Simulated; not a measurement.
# (ZnS)2(ZnSe)2 [0001] superlattice, started as wurtzite: phonons and vibrational spectra

Aim: the vibrations of (ZnS)2(ZnSe)2 [0001] superlattice, started as wurtzite, their spectra, and whether the structure is stable.

Method: DFT PBEsol, scalar-relativistic, plane waves, PAW.

This is a report of a sequence of runs, with most program output left out.

The structure was built from a prototype and need not be the compound's stable phase.

### 1. Starting point

It takes space group P3m1 (No. 156, trigonal). Conventional cell: a = 3.910 Å, b = 3.910 Å, c = 12.810 Å, α = 90.00°, β = 90.00°, γ = 120.00°. Nearest to S lie 4 Zn at 2.40 Å. S has 4 Zn at 2.40 Å nearest. Nearest to Se lie 4 Zn at 2.40 Å. Zn has 3 Se at 2.40 Å and 1 S at 2.40 Å nearest. Nearest to Zn lie 4 S at 2.40 Å. Farther neighbours and most contacts between anions are not listed.

### 2. Coarse relaxation

The start is far from rest, so a relaxation with loose tolerances brings it close first.

Input file input.yaml:

```yaml
crystal:
  lattice:
    - [3.91, 0.0, 0.0]
    - [-1.955, 3.38616, 0.0]
    - [0.0, 0.0, 12.81]
  atoms:
    - { symbol: S, position: [0.333333, 0.666667, 0.1875] }
    - { symbol: S, position: [0.666667, 0.333333, 0.4375] }
    - { symbol: Se, position: [0.333333, 0.666667, 0.6875] }
    - { symbol: Se, position: [0.666667, 0.333333, 0.9375] }
    - { symbol: Zn, position: [0.333333, 0.666667, 0.0] }
    - { symbol: Zn, position: [0.666667, 0.333333, 0.25] }
    - { symbol: Zn, position: [0.333333, 0.666667, 0.5] }
    - { symbol: Zn, position: [0.666667, 0.333333, 0.75] }
kpoints:
  mp_grid: { grid: [6, 6, 2] }
hamiltonian:
  xc: pbesol
scf:
  occupations: { method: gaussian, width: 0.1 }
output:
  forces: true
  stress: true
  eigenvalues: true
relax:
  adjacent_minimum: "off"
  f_tol: 0.05
  max_steps: 80
  cell: { stress_tol: 0.5 }
```

Started as:

```bash
dft run input.yaml --threads 8 --pin off --max-ram 14336MiB --backend cpu --events-out ev --progress --plain --runs-dir out
```

The job ended after 7.1 s (8 threads of Arm Neoverse V2, shared host; peak memory 0.73 GiB).

Relaxation path:

| step | energy less that of the first step (eV) | largest force component (eV/Å) | pressure (GPa) | volume (Å³) |
| --- | --- | --- | --- | --- |
| 1 | 0.0000 | 0.6512 | -1.13 | 169.60 |
| 2 | -0.1056 | 0.2711 | -0.60 | 167.66 |
| 3 | -0.1167 | 0.0346 | 0.01 | 166.11 |
| 4* | -0.1156 | 0.0346 | 0.01 | 166.11 |

Relaxation steps marked * repeat the geometry before them on a plane-wave basis chosen anew for their cell, so energy and pressure can jump there.

Forces are held to the 6 operations that the run works with; a distortion that breaks them can't arise in this run.

| conventional cell, symmetrised | before | after | change |
| --- | --- | --- | --- |
| a (Å) | 3.910 | 3.880 | -0.8 % |
| b (Å) | 3.910 | 3.880 | -0.8 % |
| c (Å) | 12.810 | 12.743 | -0.5 % |
| volume (Å³/atom) | 21.20 | 20.76 | -2.1 % |

The atoms that moved most (Å, as changes of fractional coordinates times the final cell):

| atom | dx | dy | dz | length |
| --- | --- | --- | --- | --- |
| Zn5 | 0.000 | 0.000 | 0.144 | 0.144 |
| Zn7 | 0.000 | 0.000 | -0.136 | 0.136 |
| Se3 | 0.000 | 0.000 | -0.083 | 0.083 |
| S1 | 0.000 | 0.000 | 0.075 | 0.075 |
| S2 | 0.000 | 0.000 | -0.060 | 0.060 |
| Se4 | 0.000 | 0.000 | 0.053 | 0.053 |
| Zn8 | 0.000 | 0.000 | 0.007 | 0.007 |

This step gave:

| Item | Value |
| --- | --- |
| pressure | 0.007256 GPa |
| gap on the k-mesh | 1.441 eV |
| volume per atom | 20.76 Å³ |
| direct gap on mesh | 1.441 eV |

In this step the volume went from 21.20 to 20.76 Å³/atom.

### 3. Relaxation

The cell and atoms are relaxed, since residual forces and stress would shift the frequencies.

Input file input.yaml:

```yaml
crystal:
  lattice:
    - [3.8796800213, 0.0, 0.0]
    - [-1.9398400106, 3.359901457, 0.0]
    - [0.0, 0.0, 12.7434049531]
  atoms:
    - { symbol: S, position: [0.3333333333, 0.6666666667, 0.1934151655] }
    - { symbol: S, position: [0.6666666667, 0.3333333333, 0.4327752893] }
    - { symbol: Se, position: [0.3333333333, 0.6666666667, 0.6810213328] }
    - { symbol: Se, position: [0.6666666667, 0.3333333333, 0.9416468064] }
    - { symbol: Zn, position: [0.3333333333, 0.6666666667, 0.0112680622] }
    - { symbol: Zn, position: [0.6666666667, 0.3333333333, 0.2499983118] }
    - { symbol: Zn, position: [0.3333333333, 0.6666666667, 0.48933534] }
    - { symbol: Zn, position: [0.6666666667, 0.3333333333, 0.7505396921] }
kpoints:
  mp_grid: { grid: [9, 9, 2] }
hamiltonian:
  xc: pbesol
scf:
  occupations: { method: gaussian, width: 0.02 }
output:
  forces: true
  stress: true
  eigenvalues: true
relax:
  adjacent_minimum: "off"
  f_tol: 0.005
  max_steps: 80
  cell: { stress_tol: 0.05 }
```

It took 11 s on 8 threads; peak memory 0.8 GiB; 81 s of CPU time.

Little changed from the start: no atom moved by 0.005 Å and no cell edge by 0.1 %.

This step gave:

| Quantity | Value |
| --- | --- |
| pressure | -2.87e-4 GPa |
| gap on the k-mesh | 1.437 eV |
| direct gap on mesh | 1.437 eV |

In this step the volume went from 20.76 to 20.76 Å³/atom.

### 4. Tight relaxation

Phonons need a cell at rest on their own settings, so the relaxation is repeated with tight tolerances on forces and stress, using the mesh and the filling of the phonon run that follows.

Input file input.yaml:

```yaml
crystal:
  lattice:
    - [3.8788489674, 0.0, 0.0]
    - [-1.9394244837, 3.3591817433, 0.0]
    - [0.0, 0.0, 12.7476901324]
  atoms:
    - { symbol: S, position: [0.3333333333, 0.6666666667, 0.1931209656] }
    - { symbol: S, position: [0.6666666667, 0.3333333333, 0.4329705619] }
    - { symbol: Se, position: [0.3333333333, 0.6666666667, 0.6812687276] }
    - { symbol: Se, position: [0.6666666667, 0.3333333333, 0.9413541807] }
    - { symbol: Zn, position: [0.3333333333, 0.6666666667, 0.0111695344] }
    - { symbol: Zn, position: [0.6666666667, 0.3333333333, 0.2501603722] }
    - { symbol: Zn, position: [0.3333333333, 0.6666666667, 0.4894535825] }
    - { symbol: Zn, position: [0.6666666667, 0.3333333333, 0.7505020752] }
kpoints:
  mp_grid: { grid: [9, 9, 2] }
hamiltonian:
  xc: pbesol
scf:
  occupations: { method: fixed }
output:
  forces: true
  stress: true
  eigenvalues: true
relax:
  adjacent_minimum: "off"
  f_tol: 0.001
  max_steps: 60
  cell: { stress_tol: 0.01 }
```

It took 11 s on 8 threads; peak memory 0.8 GiB.

Little changed from the start: no atom moved by 0.005 Å and no cell edge by 0.1 %.

This step gave:

- pressure: -8.59e-5 GPa

The largest force component left is 0.21 meV/Å and the pressure is 0.000 GPa, within the tolerances set. The cell now holds 20.76 Å³/atom.

### 5. Zone-centre response

The zone centre is the only wavevector solved here; it holds the modes that light can see, as far as symmetry allows. The response to a homogeneous field gives the Born charges and the dielectric tensor, and its change with displacement the Raman tensors.

Input file input.yaml:

```yaml
crystal:
  lattice:
    - [3.8788718225, 0.0, 0.0]
    - [-1.9394359112, 3.3592015363, 0.0]
    - [0.0, 0.0, 12.747485149]
  atoms:
    - { symbol: S, position: [0.3333333333, 0.6666666667, 0.1931167289] }
    - { symbol: S, position: [0.6666666667, 0.3333333333, 0.4329646708] }
    - { symbol: Se, position: [0.3333333333, 0.6666666667, 0.6812625449] }
    - { symbol: Se, position: [0.6666666667, 0.3333333333, 0.9413586123] }
    - { symbol: Zn, position: [0.3333333333, 0.6666666667, 0.0111919029] }
    - { symbol: Zn, position: [0.6666666667, 0.3333333333, 0.2501625286] }
    - { symbol: Zn, position: [0.3333333333, 0.6666666667, 0.489438116] }
    - { symbol: Zn, position: [0.6666666667, 0.3333333333, 0.7505048956] }
kpoints:
  mp_grid: { grid: [9, 9, 2] }
hamiltonian:
  xc: pbesol
scf:
  occupations: { method: fixed }
output:
  eigenvalues: true
phonons:
  method: dfpt
  dielectric: true
  rigid_motions: translations
  raman: true
```

Run time: 23 min. Hardware: 8 threads; peak memory 5.5 GiB.

This step gave:

```yaml
sum_rule_residual_before_enforcement: 1.32e-4 eV/Å²
miss_of_the_charge_sum_rule: 0.02406 e
estimated_error_of_the_dielectric_tensor: 0.04702
estimated_error_of_the_born_charges: 0.02701 e
point_group: 3m
highest_optical_mode_at_the_zone_centre_no_lo_to_term: 330.1 cm⁻¹
lowest_optical_zone_centre_mode: 45 cm⁻¹
mean_high_frequency_dielectric_constant: 6.637
largest_born_charge_third_of_the_trace: -2.054 e
mean_static_dielectric_constant: 9.498
top_of_the_zone_centre_spectrum_with_the_field: 331.7 cm⁻¹
```

Without the LO-TO term. Patterns of degenerate modes are one choice out of their space. The modes at Γ (shares of kinetic energy by element, %):

| mode | frequency (cm⁻¹) | symmetry | S % | Se % | Zn % |
| --- | --- | --- | --- | --- | --- |
| 1 | 0.0 | acoustic | 13 | 33 | 54 |
| 2 | 0.0 | acoustic | 13 | 33 | 54 |
| 3 | 0.0 | acoustic | 13 | 33 | 54 |
| 4 | 45.0 | E | 3 | 47 | 50 |
| 5 | 45.0 | E | 3 | 47 | 50 |
| 6 | 48.9 | E | 17 | 21 | 62 |
| 7 | 48.9 | E | 17 | 21 | 62 |
| 8 | 63.8 | E | 23 | 4 | 72 |
| 9 | 63.8 | E | 23 | 4 | 72 |
| 10 | 124.8 | A1 | 7 | 34 | 59 |
| 11 | 127.7 | A1 | 13 | 21 | 66 |
| 12 | 185.4 | A1 | 5 | 5 | 90 |
| 13 | 219.0 | E | 0 | 48 | 52 |
| 14 | 219.0 | E | 0 | 48 | 52 |
| 15 | 221.7 | E | 0 | 47 | 53 |
| 16 | 221.7 | E | 0 | 47 | 53 |
| 17 | 222.6 | A1 | 4 | 48 | 49 |
| 18 | 230.0 | A1 | 3 | 55 | 42 |
| 19 | 261.5 | E | 70 | 0 | 30 |
| 20 | 261.5 | E | 70 | 0 | 30 |
| 21 | 265.6 | E | 73 | 0 | 26 |
| 22 | 265.6 | E | 73 | 0 | 26 |
| 23 | 302.7 | A1 | 70 | 5 | 26 |
| 24 | 330.1 | A1 | 86 | 0 | 14 |

Displacements in mode 4 (45.0 cm⁻¹), the largest set to 1:
```
S1  -0.02 -0.44  0.00
S2   0.01  0.19  0.00
Se3  0.05  0.96  0.00
Se4 -0.04 -0.79  0.00
Zn5 -0.04 -0.87  0.00
Zn6 -0.02 -0.44  0.00
Zn7  0.01  0.23  0.00
Zn8  0.05  1.00  0.00
```

Displacements in mode 18 (230.0 cm⁻¹), the largest set to 1:
```
S1   0.00  0.00 -0.11
S2   0.00  0.00  0.34
Se3  0.00  0.00 -0.33
Se4  0.00  0.00  1.00
Zn5  0.00  0.00 -0.48
Zn6  0.00  0.00 -0.12
Zn7  0.00  0.00  0.44
Zn8  0.00  0.00 -0.76
```

Optical modes at the zone centre, without and with the macroscopic field of the longitudinal modes; each column is sorted by frequency, so a row need not hold one and the same mode. Modes with and without the field, by row:

| rank among optical modes | no field (cm⁻¹) | q along (1, 0, 0) (cm⁻¹) | q along (0, 0, 1) (cm⁻¹) |
| --- | --- | --- | --- |
| 1 | 45 | 45 | 45 |
| 2 | 45 | 45 | 45 |
| 3 | 48.9 | 48.9 | 48.9 |
| 4 | 48.9 | 48.9 | 48.9 |
| 5 | 63.8 | 63.8 | 63.8 |
| 6 | 63.8 | 63.8 | 63.8 |
| 7 | 124.8 | 124.8 | 125.1 |
| 8 | 127.7 | 127.7 | 128 |
| 9 | 185.4 | 185.4 | 185.4 |
| 10 | 219 | 219 | 219 |
| 11 | 219 | 219.2 | 219 |
| 12 | 221.7 | 221.7 | 221.7 |
| 13 | 221.7 | 222.6 | 221.7 |
| 14 | 222.6 | 230 | 228.1 |
| 15 | 230 | 230.2 | 248.9 |
| 16 | 261.5 | 261.5 | 261.5 |
| 17 | 261.5 | 265.3 | 261.5 |
| 18 | 265.6 | 265.6 | 265.6 |
| 19 | 265.6 | 299.2 | 265.6 |
| 20 | 302.7 | 302.7 | 327.8 |
| 21 | 330.1 | 330.1 | 331.7 |

Born charge (rows field, columns displacement) (e), principal values of the symmetric part by kind of site:

| atom | atoms with these values | low | middle | high | mean |
| --- | --- | --- | --- | --- | --- |
| S1 | 2 | -2.19 | -1.98 | -1.98 | -2.05 |
| Se3 | 2 | -1.90 | -1.84 | -1.84 | -1.86 |
| Zn5 | 1 | 1.91 | 1.91 | 1.95 | 1.92 |
| Zn6 | 1 | 1.96 | 1.96 | 2.18 | 2.04 |
| Zn7 | 1 | 1.92 | 1.92 | 2.15 | 2.00 |
| Zn8 | 1 | 1.86 | 1.86 | 1.90 | 1.87 |

In full for Zn5:

```
1.91 0.00 0.00
0.00 1.91 0.00
0.00 0.00 1.95
```

High-frequency dielectric tensor:

```
6.61 0.00 0.00
0.00 6.61 0.00
0.00 0.00 6.70
```

Static dielectric tensor (ions relaxed, fixed cell):

```
9.33 0.00 0.00
0.00 9.33 0.00
0.00 0.00 9.84
```

Transverse modes. Lines of the infrared spectrum (strongest = 100):

| position (cm⁻¹) | relative intensity |
| --- | --- |
| 45 | 0.0 |
| 49 | 0.0 |
| 64 | 0.0 |
| 125 | 0.5 |
| 128 | 0.3 |
| 185 | 0.0 |
| 219 | 6.2 |
| 222 | 48 |
| 223 | 42 |
| 230 | 11 |
| 262 | 100 |
| 266 | 8.7 |
| 303 | 40 |
| 330 | 0.2 |

Activity x (w_L - w)^4 (n + 1)/w, 532 nm, 300 K; the tensors are static ones, while 532 nm light lies above the computed direct gap, where resonance would change the heights; modes without the macroscopic field alone. Raman lines, with heights relative to the strongest:

| position (cm⁻¹) | relative intensity |
| --- | --- |
| 45 | 2.2 |
| 49 | 7.7 |
| 64 | 0.1 |
| 125 | 100 |
| 128 | 9.3 |
| 185 | 2.0 |
| 219 | 0.2 |
| 222 | 0.8 |
| 223 | 3.4 |
| 230 | 38 |
| 262 | 11 |
| 266 | 21 |
| 303 | 20 |
| 330 | 13 |

Static second-order susceptibility (pm/V), twice the coefficient d of second-harmonic generation. Second order susceptibility, by row:

| field along | xx | yy | zz | yz | xz | xy |
| --- | --- | --- | --- | --- | --- | --- |
| x | 0 | 0 | 0 | 0 | -12.43 | 0.94 |
| y | 0.94 | -0.94 | 0 | -12.43 | 0 | 0 |
| z | -12.43 | -12.43 | 42.8 | 0 | 0 | 0 |

Before it was imposed, the acoustic sum rule was missed by 1.3e-4 eV/Å² and the charge sum rule by 0.024 e. Small misses are needed for a sound result but don't prove that mesh and cutoff are converged. The lowest optical mode is real, 45.0 cm⁻¹.

The log warns of the k mesh: “the force constants stand on the 9×9×2 k-mesh, whose period is 9.47 times the interband length at k = (0.0000, 0.0000, 0.0000), direct gap 1.437 eV, under 14: take them and everything formed from them as unconverged”.

### 6. Isotope substitution, element S, natural mass 32.06 amu

An isotope changes the mass and not the force constants, so no new electronic calculation is needed; the shifts show which modes move this element.

The same force constants with the mass of S changed from 32.060 to 33.968 u (phonopy, no LO-TO term). Both lists are sorted by frequency; levels can cross, so a row need not hold one and the same mode. Modes under 3 cm⁻¹ are left out. Isotope shifts, by row:

| q | rank | natural mass (cm⁻¹) | changed mass (cm⁻¹) |
| --- | --- | --- | --- |
| 0 0 0 | 4 | 45 | 44.96 |
| 0 0 0 | 5 | 45 | 44.96 |
| 0 0 0 | 6 | 48.86 | 48.61 |
| 0 0 0 | 7 | 48.86 | 48.61 |
| 0 0 0 | 8 | 63.76 | 63.32 |
| 0 0 0 | 9 | 63.76 | 63.32 |
| 0 0 0 | 10 | 124.8 | 124.5 |
| 0 0 0 | 11 | 127.7 | 127.2 |
| 0 0 0 | 12 | 185.4 | 185.2 |
| 0 0 0 | 13 | 219 | 219 |
| 0 0 0 | 14 | 219 | 219 |
| 0 0 0 | 15 | 221.7 | 221.7 |
| 0 0 0 | 16 | 221.7 | 221.7 |
| 0 0 0 | 17 | 222.6 | 222.3 |
| 0 0 0 | 18 | 230 | 229.8 |
| 0 0 0 | 19 | 261.5 | 256.3 |
| 0 0 0 | 20 | 261.5 | 256.3 |
| 0 0 0 | 21 | 265.6 | 260.1 |
| 0 0 0 | 22 | 265.6 | 260.1 |
| 0 0 0 | 23 | 302.7 | 296.8 |
| 0 0 0 | 24 | 330.1 | 322.1 |

A mode of this element alone would shift by -2.85 %. The highest zone-centre frequency without the field goes from 330.1 to 322.1 cm⁻¹ (-2.4 %). The product of the frequency ratios over all optical modes at Γ is 0.851; the product rule, (m/m′)^(3k/2) (M′/M)^(3/2) with k = 2 such atoms and M the mass of the cell, gives 0.851.

### 7. Isotope substitution, element Se, natural mass 78.971 amu

The same for Se, from 78.97 to 81.92 u.

The same force constants with the mass of Se changed from 78.971 to 81.917 u (phonopy, no LO-TO term). Both lists are sorted by frequency; levels can cross, so a row need not hold one and the same mode. Modes under 3 cm⁻¹ are left out. Isotope shifts, by row:

| q | rank | natural mass (cm⁻¹) | changed mass (cm⁻¹) |
| --- | --- | --- | --- |
| 0 0 0 | 4 | 45 | 44.61 |
| 0 0 0 | 5 | 45 | 44.61 |
| 0 0 0 | 6 | 48.86 | 48.67 |
| 0 0 0 | 7 | 48.86 | 48.67 |
| 0 0 0 | 8 | 63.76 | 63.71 |
| 0 0 0 | 9 | 63.76 | 63.71 |
| 0 0 0 | 10 | 124.8 | 124 |
| 0 0 0 | 11 | 127.7 | 127.2 |
| 0 0 0 | 12 | 185.4 | 185.2 |
| 0 0 0 | 13 | 219 | 217.1 |
| 0 0 0 | 14 | 219 | 217.1 |
| 0 0 0 | 15 | 221.7 | 219.8 |
| 0 0 0 | 16 | 221.7 | 219.8 |
| 0 0 0 | 17 | 222.6 | 220.7 |
| 0 0 0 | 18 | 230 | 227.7 |
| 0 0 0 | 19 | 261.5 | 261.5 |
| 0 0 0 | 20 | 261.5 | 261.5 |
| 0 0 0 | 21 | 265.6 | 265.6 |
| 0 0 0 | 22 | 265.6 | 265.6 |
| 0 0 0 | 23 | 302.7 | 302.5 |
| 0 0 0 | 24 | 330.1 | 330.1 |

A mode of this element alone would shift by -1.81 %. The highest zone-centre frequency without the field goes from 330.1 to 330.1 cm⁻¹ (+0.0 %). The product of the frequency ratios over all optical modes at Γ is 0.912; the product rule, (m/m′)^(3k/2) (M′/M)^(3/2) with k = 2 such atoms and M the mass of the cell, gives 0.912.

### 8. Isotope substitution, element Zn, natural mass 65.38 amu

The same for Zn, from 65.38 to 67.92 u.

The same force constants with the mass of Zn changed from 65.380 to 67.925 u (phonopy, no LO-TO term). Both lists are sorted by frequency; levels can cross, so a row need not hold one and the same mode. Modes under 3 cm⁻¹ are left out. Isotope shifts, by row:

| q | rank | natural mass (cm⁻¹) | changed mass (cm⁻¹) |
| --- | --- | --- | --- |
| 0 0 0 | 4 | 45 | 44.56 |
| 0 0 0 | 5 | 45 | 44.56 |
| 0 0 0 | 6 | 48.86 | 48.28 |
| 0 0 0 | 7 | 48.86 | 48.28 |
| 0 0 0 | 8 | 63.76 | 62.88 |
| 0 0 0 | 9 | 63.76 | 62.88 |
| 0 0 0 | 10 | 124.8 | 123.4 |
| 0 0 0 | 11 | 127.7 | 126.1 |
| 0 0 0 | 12 | 185.4 | 182.2 |
| 0 0 0 | 13 | 219 | 216.9 |
| 0 0 0 | 14 | 219 | 216.9 |
| 0 0 0 | 15 | 221.7 | 219.4 |
| 0 0 0 | 16 | 221.7 | 219.4 |
| 0 0 0 | 17 | 222.6 | 220.6 |
| 0 0 0 | 18 | 230 | 228.2 |
| 0 0 0 | 19 | 261.5 | 260 |
| 0 0 0 | 20 | 261.5 | 260 |
| 0 0 0 | 21 | 265.6 | 264.3 |
| 0 0 0 | 22 | 265.6 | 264.3 |
| 0 0 0 | 23 | 302.7 | 301.3 |
| 0 0 0 | 24 | 330.1 | 329.2 |

A mode of this element alone would shift by -1.89 %. The highest zone-centre frequency without the field goes from 330.1 to 329.2 cm⁻¹ (-0.3 %). The product of the frequency ratios over all optical modes at Γ is 0.820; the product rule, (m/m′)^(3k/2) (M′/M)^(3/2) with k = 4 such atoms and M the mass of the cell, gives 0.820.

### 9. Outcome

```yaml
space_group_after_relaxation_within_0p01_a: P3m1
volume_per_atom: 20.8 Å³
gap_on_the_k_mesh: 1.44 eV
highest_optical_mode_at_the_zone_centre_no_lo_to_term: 330 cm⁻¹
top_of_the_zone_centre_spectrum_with_the_field: 332 cm⁻¹
lowest_optical_zone_centre_mode: 45.0 cm⁻¹
mean_high_frequency_dielectric_constant: 6.64
mean_static_dielectric_constant: 9.50
largest_born_charge_third_of_the_trace: -2.05 e
imaginary_modes_at_gamma_the_only_wavevector_solved: none
```

**Reading.** The structure is stable against zone-centre distortions, since no mode there is imaginary; other wavevectors were not solved, so zone-boundary instabilities are untested. Without the field, the optical modes at Γ span 45 to 330 cm⁻¹. No dispersion was computed. The highest mode in this list at Γ, 330.1 cm⁻¹, is mostly motion of S (86 % of the kinetic energy). With the macroscopic field of the longitudinal modes the top of the zone-centre spectrum lies at 332 cm⁻¹, against 330 cm⁻¹ without it. Lattice motion raises the mean dielectric constant from 6.637 to 9.498. The strongest infrared line is at 262 cm⁻¹. Averaged over orientations, the strongest Raman line at 532 nm and 300 K is at 125 cm⁻¹, among the modes without the field; their longitudinal partners can be Raman active too. The tensors are the static, non-resonant ones, while 532 nm light (2.33 eV) lies above the computed gap. With the field response the log warns that the k mesh is coarse for the force constants too, so the frequencies may not be converged. The starting cell was built on a prototype and not taken from a measurement, so the phase need not exist. These are harmonic frequencies at zero temperature: anharmonic shifts, linewidths and thermal expansion are left out.

[Logs are printed without paths, hosts, clocks, repeated set-up lines and the standing remarks that a program may print on its own settings, such as how far it seeks lower states.]

[Hosts, paths, dates, database ids (printed as entryN), source tags and the programs' standing remarks are cut or masked in the printed files.]
